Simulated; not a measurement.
## One crystal, many levels of theory: GeH (chair monolayer)

Wanted: a ladder of band gaps for GeH (chair monolayer), cheapest first.

Program: an electronic-structure code. Level of theory: density functionals, hybrids and G0W0, plane waves, PAW. Results are calculated unless marked as measured.

This is a report of a sequence of runs, with most program output left out.

### 1. Starting point

The cell holds 4 atoms: 2 Ge and 2 H. Cell: a = 4.043 Å, b = 4.043 Å, c = 30.900 Å, α = 90.0°, β = 90.0°, γ = 120.0°. Vacuum lies along c.

The structure was relaxed with PBE-D3(BJ). The runs that relaxed it are not among those shown. The Coulomb interaction is cut off across the vacuum.

### 2. PBE on the 6×6×1 mesh

Levels along a band path, at the cheap level, show where the edges lie and whether the meshes to come will hold them.

This step: DFT, PBE, plane waves, PAW; PAW set soft_1.

Input file input.yaml:

```yaml
crystal:
  lattice:
    - [4.0431653159, 0.0, 0.0]
    - [-2.0215826579, 3.5014838753, 0.0]
    - [0.0, 0.0, 30.9]
  atoms:
    - { symbol: Ge, position: [0.3333333333, 0.6666666667, 0.5119965638] }
    - { symbol: Ge, position: [0.6666666667, 0.3333333333, 0.4880034362] }
    - { symbol: H, position: [0.3333333333, 0.6666666667, 0.5621445793] }
    - { symbol: H, position: [0.6666666667, 0.3333333333, 0.4378554207] }
  periodic: [true, true, false]
kpoints:
  mp_grid: { grid: [6, 6, 1] }
  band_path:
    path:
      - [0, 0, 0]
      - [0.5, 0, 0]
      - [0.3333333333333, 0.3333333333333, 0]
      - [0, 0, 0]
    npoints: 10
hamiltonian:
  xc: pbe
  pseudopotentials: { kind: paw, paw: { folder: soft_1 } }
scf:
  occupations: { method: fermi_dirac, width: 0.02 }
  n_extra_bands: 5
output:
  eigenvalues: true
  forces: true
  stress: true
  write_density: true
  write_potential: true
  elf: true
  volumetric_format: npy
```

On the command line:

```bash
$ dft run input.yaml --threads 4 --pin off --max-ram 17510MiB --backend cpu --events-out ev --progress --plain --runs-dir out
```

The job ended after 1.2 s (4 threads of AMD EPYC 9R45, shared host; peak memory 0.73 GiB; 4.3 s of CPU time).

Numbers from this step:

- filled bands: 15
- gap: 1.104 eV
- valence top at: Γ
- conduction bottom at: Γ
- least direct gap: 1.104 eV
- cell height: 30.90 Å
- thickness between outer atoms: 3.841 Å
- ionisation potential (top face): 4.884 eV
- electron affinity (top face): 3.780 eV

The gap is direct, at Γ.

### 3. PBE+SOC on the 6×6×1 mesh

The many-body steps leave out spin-orbit coupling, so its effect is taken from a two-component run, with twice the bands.

This step: DFT, PBE with spin-orbit coupling, plane waves, PAW; PAW set soft_1.

input.yaml: that of step 2 with these lines changed.

```diff
@@ -14,14 +14,13 @@
   band_path:
-    path:
-      - [0, 0, 0]
-      - [0.5, 0, 0]
-      - [0.3333333333333, 0.3333333333333, 0]
-      - [0, 0, 0]
-    npoints: 10
+    path: [[0.0, 0.0, 0.0], [0.5, 0.0, 0.0], [0.3333333333, 0.3333333333, 0.0]]
+    npoints: 1
 hamiltonian:
   xc: pbe
-  pseudopotentials: { kind: paw, paw: { folder: soft_1 } }
+  pseudopotentials: { kind: paw_fr, paw: { folder: soft_1 } }
 scf:
   occupations: { method: fermi_dirac, width: 0.02 }
-  n_extra_bands: 5
+  n_extra_bands: 10
+magnetization:
+  noncollinear: true
+  spin_orbit: true
 output:
@@ -30,5 +29 @@
   stress: true
-  write_density: true
-  write_potential: true
-  elf: true
-  volumetric_format: npy
```

The job ended after 3.9 s (4 threads; peak memory 1.5 GiB; 15 s of CPU time).

This step gave:

| Item | Value |
| --- | --- |
| gap | 1.010 eV |
| valence top at | Γ |
| conduction bottom at | Γ |
| least direct gap | 1.010 eV |
| cell height | 30.90 Å |
| thickness between outer atoms | 3.841 Å |
| ionisation potential (top face) | 4.790 eV |
| electron affinity (top face) | 3.779 eV |

The gap stands −0.09 eV against PBE.

### 4. HSE06 on the 3×3×1 mesh

The screened hybrid is the usual rung above semilocal functionals: a quarter of exact exchange, cut off beyond a few ångström.

This step: DFT, HSE06, plane waves, PAW; PAW set soft_1.

input.yaml: that of step 3 with these lines changed.

```diff
@@ -12,3 +12,3 @@
 kpoints:
-  mp_grid: { grid: [6, 6, 1] }
+  mp_grid: { grid: [3, 3, 1] }
   band_path:
@@ -17,13 +17,8 @@
 hamiltonian:
-  xc: pbe
-  pseudopotentials: { kind: paw_fr, paw: { folder: soft_1 } }
+  xc: hse06
+  pseudopotentials: { kind: paw, paw: { folder: soft_1 } }
 scf:
-  occupations: { method: fermi_dirac, width: 0.02 }
-  n_extra_bands: 10
-magnetization:
-  noncollinear: true
-  spin_orbit: true
+  occupations: { method: fixed }
+  n_extra_bands: 5
 output:
   eigenvalues: true
-  forces: true
-  stress: true
```

Run time: 9.5 s. Hardware: 4 threads; peak memory 1 GiB; 32 s of CPU time.

Numbers from this step:

```yaml
gap: 1.984 eV
valence_top_at: Γ
conduction_bottom_at: Γ
least_direct_gap: 1.984 eV
ionisation_potential_top_face: 5.276 eV
electron_affinity_top_face: 3.291 eV
```

The gap stands +0.88 eV against PBE.

### 5. G0W0@PBE, 3×3×1 mesh, 351 empty bands, screening to 50 eV, PAW set soft_1 files

Now the one-shot GW correction: screening in the RPA, then the self-energy of the levels asked for. This step takes PAW set soft_1 files.

This step: G0W0 on PBE, plane waves, PAW; PAW set soft_1.

input.yaml: that of step 4 with these lines changed.

```diff
@@ -13,7 +13,4 @@
   mp_grid: { grid: [3, 3, 1] }
-  band_path:
-    path: [[0.0, 0.0, 0.0], [0.5, 0.0, 0.0], [0.3333333333, 0.3333333333, 0.0]]
-    npoints: 1
 hamiltonian:
-  xc: hse06
+  xc: pbe
   pseudopotentials: { kind: paw, paw: { folder: soft_1 } }
@@ -21,4 +18,8 @@
   occupations: { method: fixed }
-  n_extra_bands: 5
-output:
-  eigenvalues: true
+  convergence: { dr2_threshold: 1.0e-10 }
+gw:
+  n_empty_bands: 351
+  ecut_chi: 50.0
+  qp_bands: [v2, c2]
+  qp_kpoints: band_edges
+  screening: { model: contour_deformation }
```

Run time: 6.4 s. Hardware: 4 threads; peak memory 1.8 GiB; 23 s of CPU time.

Numbers from this step:

- bands summed: 366
- plane waves in the screening matrix: 365
- G0W0 gap on the mesh: 1.766 eV
- k of the valence top: 0, 0, 0
- k of the conduction bottom: 0, 0, 0
- starting gap on the mesh: 1.079 eV
- least direct G0W0 gap on the computed points: 1.766 eV

The gap on the mesh goes from 1.08 eV to 1.77 eV, a correction of +0.69 eV. Between the two edge states, bare exchange in place of the xc potential would open the gap by 6.33 eV, and correlation takes back 5.64 eV. The start differs from the 1.10 eV found before because the density comes from another mesh.

### 6. All levels together

Times are wall times on 4 threads of AMD EPYC 9R45, shared host, good to a factor of about two. G0W0 rows are gaps on the mesh, lowered by the amount that the mesh misses the start's edges, a rough step that assumes the same correction there, and left as they are where G0W0 moved an edge. Each GW time includes its own self-consistent start, and the row with a band path holds that path's cost.

```csv
level,mesh,"empty bands, cutoff",gap (eV),least direct gap (eV),time
PBE,6×6×1,-,1.10,1.10,1.2 s
PBE+SOC,6×6×1,-,1.01,1.01,3.9 s
HSE06,3×3×1,-,1.98,1.98,9.5 s
G0W0@PBE,3×3×1,"351, 50 eV",1.77,-,6.4 s
```

### 7. Outcome

- PBE: 1.10 eV
- PBE+SOC: 1.01 eV
- HSE06: 1.98 eV
- G0W0@PBE: 1.77 eV (366 bands)
- how G0W0 is read: gap on the mesh, lowered by the amount that the mesh misses the start's edges, a rough step that assumes the same correction there
- known limits: not at the basis limit; coarse mesh for a sheet; no spin-orbit coupling

In words: The lowest rung within 0.25 eV of G0W0@PBE is HSE06 (1.98 eV). Of the functionals, HSE06 lies nearest G0W0@PBE (+0.22 eV). Spin-orbit coupling changes the PBE gap by −0.09 eV; only rows marked SOC hold it. Bands and cutoff are finite, so the gap is not at the basis limit. The miss can reach some tenths of an eV and take either sign; the mesh is an error of its own. The mesh in the plane is coarse for a sheet; gap and any exciton binding can still move on denser ones.

[Paths, hosts, dates, memory and timing lines, banners, echoed tables and standing remarks are left out of the program output.]

[Logs are printed without paths, hosts, clocks, repeated set-up lines and the standing remarks that a program may print on its own settings, such as how far it seeks lower states.]

[Runs of the session that timed out or met a known fault of the program may be left out.]

[Cells called generated may have been cut or substituted from an entry of the Crystallography Open Database or the Materials Project.]

[Hosts, paths, dates, database ids (printed as entryN), source tags and the programs' standing remarks are cut or masked in the printed files.]
